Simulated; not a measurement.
# La on W(110): change of the work function, part 3 of 5

How does one ordered layer of La (top site) change the work function of W(110), and what dipole does each adsorbate carry?

Plane-wave DFT, PBE, built-in PAW (the session's first sound run).

So far, work function, upper face (eV): step 2 (the clean slab) 4.84; step 3 (17 atoms, coverage 0.25 ML, cell 2x2) 2.36.

**5. The 0.25 ML cell at another level of theory, cutoff 500 eV, functional r2SCAN**

This step: plane-wave DFT, r2SCAN, built-in PAW.

The geometry is kept and the functional is r2SCAN; other changes against the main runs: cutoff 420 → 500.

File input.yaml:

```yaml
crystal:
  lattice:
    - [4.468914857, -3.16, 0.0]
    - [4.468914857, 3.16, 0.0]
    - [0.0, 0.0, 28.5734615893]
  atoms:
    - { symbol: W, position: [0.0, 0.0, 0.3149775876] }
    - { symbol: W, position: [0.25, 0.25, 0.3931780332] }
    - { symbol: W, position: [-0.0013464803, -0.0013464803, 0.4726145513] }
    - { symbol: W, position: [0.25, 0.25, 0.5459316831] }
    - { symbol: W, position: [0.0, 0.5, 0.3149775876] }
    - { symbol: W, position: [0.25, 0.75, 0.3931780332] }
    - { symbol: W, position: [-0.0042254662, 0.5042254662, 0.4723640809] }
    - { symbol: W, position: [0.25, 0.75, 0.5517365301] }
    - { symbol: W, position: [0.5, 0.0, 0.3149775876] }
    - { symbol: W, position: [0.75, 0.25, 0.3931780332] }
    - { symbol: W, position: [0.5042254662, -0.0042254662, 0.4723640809] }
    - { symbol: W, position: [0.75, 0.25, 0.5517365301] }
    - { symbol: W, position: [0.5, 0.5, 0.3149775876] }
    - { symbol: W, position: [0.75, 0.75, 0.3931780332] }
    - { symbol: W, position: [0.5013464803, 0.5013464803, 0.4726145513] }
    - { symbol: W, position: [0.75, 0.75, 0.5525997497] }
    - { symbol: La, position: [0.25, 0.25, 0.6366315816] }
kpoints:
  mp_grid: { grid: [6, 6, 1] }
hamiltonian:
  xc: r2scan
scf:
  occupations: { method: fermi_dirac, width: 0.1 }
  convergence: { dr2_threshold: 1.0e-08 }
efield:
  axis: 3
  dipole_correction: true
  ramp_position: 0.97
  ramp_width: 0.06
output:
  write_potential: true
  write_density: true
  volumetric_format: npy
```

Run with:

```sh
$ dft run input.yaml --threads 4 --pin off --max-ram 6144MiB --backend cpu --events-out ev --progress --plain --runs-dir out
```

Numbers of over 12 decimals in the logs are rounded to 6 here.

What it wrote:

```text
[...]
Crystal: 17 atoms, lattice volume = 807.016 Å³
Basis set: ecut = 500 eV, 20427 PW (Γ), exchange–correlation on 160×160×864 points (64 copies of the dense FFT grid, shifted against one another)
Bands: 141, of which v1, the nominal top of the filled ones, is band 118 counted from 1 (117 counted from 0)
Symmetry: 4 space group operations
[...]
k-points: 13 of 36
[...]
SCF iter   1: F=—  HF=-172610.350696 eV  |F-HF|=—  |Δ(HF+E_count)|=         —  Δρ=9.36e-3  dr2=8.24e0  dr2_τ=8.56e-1  ethr=1.77e-3  p=0.432 e·Å  D=9.70e-2 V/Å  ΔV_dip=-2.77 eV  dr2_dipole=6.87e-2  V_vac-E_F(+/−)=2.43/5.20 eV  ⟨swp⟩=9.2  Hψ=9309  notcnv=0
[...]
SCF iter  13: F=-172610.293661 eV  HF=-172610.293661 eV  |F-HF|=1.43e-9  |Δ(HF+E_count)|=   8.24e-9  Δρ=2.82e-7  dr2=2.35e-9  dr2_τ=1.02e-10  ethr=4.26e-12  p=0.416 e·Å  D=9.33e-2 V/Å  ΔV_dip=-2.67 eV  dr2_dipole=3.28e-10  V_vac-E_F(+/−)=2.32/4.99 eV  ⟨swp⟩=9.1  Hψ=5394  notcnv=0
SCF 1 converged in 13 iterations: F = -172610.293661 eV  dr2 = 2.35e-9
[...]
SCF converged after 13 iterations
Free energy (F): -172610.293661 eV
[...]
Internal energy: -172609.891219 eV  (E = F + TS)
E sigma→0 (E₀):  -172610.092440 eV
Entropy (-TS):   -0.402442 eV (-23.673 meV/atom)
Fermi energy:    5.368593 eV
Dipole field:    D = 0.093315 V/Å  (p = 0.416172 e·Å, saw-weighted, corrected)
Work function:   Φ+ = 2.3200 eV   Φ− = 4.9863 eV
[...]
--- Band table (eV; the first three rows and the last of 13) ---
  k-point 0: bands = [... 114 lower, 5.6703, 5.9159, 5.9984, 6.2218, 6.2834, 6.2924, 6.3720, 6.4954, ... 19 higher]
  k-point 1: bands = [... 114 lower, 5.3788, 5.4666, 5.6161, 5.8083, 5.9719, 6.2268, 6.3973, 6.5604, ... 19 higher]
  k-point 2: bands = [... 114 lower, 4.8393, 4.9016, 5.2922, 5.4290, 5.5226, 5.8385, 6.0865, 6.1479, ... 19 higher]
  k-point 12: bands = [... 114 lower, 4.5791, 4.6021, 4.7940, 4.8403, 4.8983, 4.9626, 5.3882, 5.4074, ... 19 higher]
```

It took 2.3 min on 4 threads of Arm Neoverse V2, shared host; peak memory 4.9 GiB; 8.8 min of CPU time.

Reading the cycles: dr2 is the Hartree energy of the density residual (eV), the measure of convergence; HF is the Harris–Foulkes estimate of the energy, which meets the free energy F at convergence.

This step gave:

```
energy at zero smearing        : -172610.0924 eV
work function, upper face      : 2.320 eV
work function, lower face      : 4.986 eV
dipole along the normal        : 0.4162 e·Å
step between the vacuum levels : -2.666 eV
```

The work function comes to 2.32 eV, -0.04 eV from the first level.

**6. The 0.25 ML cell at another level of theory, cutoff 420 eV, functional revpbe**

This step: plane-wave DFT, revPBE, built-in PAW.

The geometry is kept and the functional is revPBE.

Edit input.yaml of step 5 so:

```diff
@@ -26,3 +26,3 @@
 hamiltonian:
-  xc: r2scan
+  xc: revpbe
 scf:
```

What it wrote:

```text
[...]
Crystal: 17 atoms, lattice volume = 807.016 Å³
Basis set: ecut = 420 eV, 15743 PW (Γ)
Bands: 141, of which v1, the nominal top of the filled ones, is band 118 counted from 1 (117 counted from 0)
Symmetry: 4 space group operations
[...]
k-points: 13 of 36
[...]
SCF iter   1: F=—  HF=-172549.537436 eV  |F-HF|=—  |Δ(HF+E_count)|=         —  Δρ=8.11e-3  dr2=6.46e0  ethr=1.77e-3  p=0.432 e·Å  D=9.70e-2 V/Å  ΔV_dip=-2.77 eV  dr2_dipole=3.13e-1  V_vac-E_F(+/−)=2.26/5.03 eV  ⟨swp⟩=9.1  Hψ=9145  notcnv=0
[...]
SCF iter  12: F=-172549.274902 eV  HF=-172549.274902 eV  |F-HF|=5.82e-11  |Δ(HF+E_count)|=   5.59e-9  Δρ=4.51e-7  dr2=3.63e-9  ethr=4.26e-12  p=0.397 e·Å  D=8.90e-2 V/Å  ΔV_dip=-2.54 eV  dr2_dipole=8.67e-13  V_vac-E_F(+/−)=2.24/4.78 eV  ⟨swp⟩=7.5  Hψ=6426  notcnv=0
SCF 1 converged in 12 iterations: F = -172549.274902 eV  dr2 = 3.63e-9
[...]
SCF converged after 12 iterations
Free energy (F): -172549.274902 eV
[...]
Internal energy: -172548.847664 eV  (E = F + TS)
E sigma→0 (E₀):  -172549.061283 eV
Entropy (-TS):   -0.427238 eV (-25.132 meV/atom)
Fermi energy:    5.518244 eV
Dipole field:    D = 0.088970 V/Å  (p = 0.396792 e·Å, saw-weighted, corrected)
Work function:   Φ+ = 2.2413 eV   Φ− = 4.7835 eV
[...]
--- Band table (eV; the first three rows and the last of 13) ---
  k-point 0: bands = [... 114 lower, 5.7987, 6.0575, 6.1205, 6.3387, 6.3950, 6.4597, 6.4674, 6.5823, ... 19 higher]
  k-point 1: bands = [... 114 lower, 5.5637, 5.6532, 5.7830, 5.9609, 6.0838, 6.3434, 6.4590, 6.6409, ... 19 higher]
  k-point 2: bands = [... 114 lower, 5.0064, 5.1029, 5.4311, 5.5602, 5.6896, 5.9420, 6.1474, 6.2287, ... 19 higher]
  k-point 12: bands = [... 114 lower, 4.7802, 4.8004, 4.9976, 5.0417, 5.0625, 5.1323, 5.5408, 5.5472, ... 19 higher]
```

The job ended after 71 s (4 threads; peak memory 3.2 GiB; 4.6 min of CPU time).

This step gave:

```yaml
energy_at_zero_smearing: -172549.0613 eV
work_function_upper_face: 2.241 eV
work_function_lower_face: 4.783 eV
dipole_along_the_normal: 0.3968 e·Å
step_between_the_vacuum_levels: -2.542 eV
```

The work function comes to 2.24 eV, -0.11 eV from the first level.

**7. The 0.25 ML cell at another level of theory, cutoff 420 eV, functional RPBE**

This step: plane-wave DFT, RPBE, built-in PAW.

The geometry is kept and the functional is RPBE.

Edit input.yaml of step 6 so:

```diff
@@ -26,3 +26,3 @@
 hamiltonian:
-  xc: revpbe
+  xc: rpbe
 scf:
```

What it wrote:

```text
[...]
Crystal: 17 atoms, lattice volume = 807.016 Å³
Basis set: ecut = 420 eV, 15743 PW (Γ)
Bands: 141, of which v1, the nominal top of the filled ones, is band 118 counted from 1 (117 counted from 0)
Symmetry: 4 space group operations
[...]
k-points: 13 of 36
[...]
k-point 0: bands = [... 114 lower, 5.8172, 6.0733, 6.1375, 6.3529, 6.4140, 6.4691, 6.4807, 6.6008, ... 19 higher]
  k-point 1: bands = [... 114 lower, 5.5791, 5.6689, 5.7991, 5.9737, 6.1017, 6.3576, 6.4772, 6.6567, ... 19 higher]
  k-point 2: bands = [... 114 lower, 5.0261, 5.1197, 5.4506, 5.5789, 5.7063, 5.9608, 6.1676, 6.2489, ... 19 higher]
  k-point 12: bands = [... 114 lower, 4.7984, 4.8184, 5.0157, 5.0597, 5.0814, 5.1511, 5.5596, 5.5663, ... 19 higher]
[key lines of the parts left out:]
SCF converged after 12 iterations
Free energy (F): -172610.922420 eV
Fermi energy:    5.536387 eV
Dipole field:    D = 0.088591 V/Å  (p = 0.395101 e·Å, saw-weighted, corrected)
Work function:   Φ+ = 2.2357 eV   Φ− = 4.7671 eV
```

The job ended after 70 s (4 threads; peak memory 3.2 GiB).

The work function comes to 2.24 eV, -0.12 eV from the first level.

**8. The series together**

Times are for 4 threads of Arm Neoverse V2, shared host. The series side by side:

```csv
no.,functional,"work function, upper face (eV)",dipole along the normal (e·Å),time,memory (GiB)
1,r2scan,2.320,0.4162,2.3 min,4.9
2,revpbe,2.241,0.3968,71 s,3.2
3,rpbe,2.236,0.3951,70 s,3.2
```

[end of part 3 of 5]

[Logs are printed without paths, hosts, clocks, repeated set-up lines and the standing remarks that a program may print on its own settings, such as how far it seeks lower states.]

[Hosts, paths, dates, database ids (printed as entryN), source tags and the programs' standing remarks are cut or masked in the printed files.]

[Maps of the electrostatic potential energy from the program leave out the sawtooth potential of an applied field or a dipole correction, so their vacuum need not be flat; planar profiles and work functions include it.]
